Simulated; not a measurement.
Records of electronic-structure calculations.

**Lattice dynamics of Rb2Pt (built on the sites of a database entry of Li2Pd)**

The structure is hexagonal, space group P6/mmm (No. 191). Conventional cell: a = 5.401 Å, b = 5.401 Å, c = 3.200 Å, α = 90.00°, β = 90.00°, γ = 120.00°. Nearest to Rb lie 5 Rb at 3.12 to 3.20 Å and 6 Pt at 3.50 Å. Pt has 2 Pt at 3.20 Å and 12 Rb at 3.50 Å nearest. Farther neighbours are not listed.

```
method                                                  : DFT LDA, scalar-relativistic, plane waves, norm-conserving pseudopotentials
program                                                 : unnamed code
settings of one run                                     : cutoff 1142.88 eV, 10×10×16 k-mesh, 2×2×2 q-mesh, Methfessel-Paxton occupations, smearing width 0.2 eV
cost                                                    : 5 runs, 7.3 min in all on 8 threads of Arm Neoverse V2, shared host (the runs of this entry)
notes                                                   : The structure was built from a prototype and need not be the compound’s stable phase. The program’s warnings: phonon interpolation lacks quadrupole term and vibrations at or below zero. With no gap, or one that is small against the smearing, the frequencies hang on the k mesh and the smearing, most of all near Kohn anomalies. Spin-orbit coupling is left out, which can matter for the heavy elements here. The starting cell was built on a prototype and not taken from a measurement, so the phase need not exist. The q mesh stands for a supercell only 6.4 Å across, so branches between the solved wavevectors are rough. [rest of the remark cut]
space group after relaxation (within 0.01 Å)            : P6/mmm
volume per atom                                         : 26.9 Å³
electronic character                                    : no gap on this mesh
highest optical mode at the zone centre (no LO-TO term) : 137 cm⁻¹
lowest optical zone-centre mode                         : -34.6 cm⁻¹
lowest mode on the q mesh (acoustic modes at Γ apart)   : -69.9 cm⁻¹
highest frequency on the path or at a solved wavevector : 148 cm⁻¹
imaginary modes on the 2×2×2 q mesh                     : yes
```

Modes are clearly imaginary (beyond 10i cm⁻¹) at 4 of the 4 irreducible wavevectors, most at q = (0, -0.5, -0.5) (69.9i cm⁻¹), so this structure is not a minimum of the energy. The optical modes at Γ span -35 to 137 cm⁻¹ (negative means imaginary).

[Logs are printed without paths, hosts, clocks, repeated set-up lines and the standing remarks that a program may print on its own settings, such as how far it seeks lower states.]

[Hosts, paths, dates, database ids (printed as entryN), source tags and the programs' standing remarks are cut or masked in the printed files.]
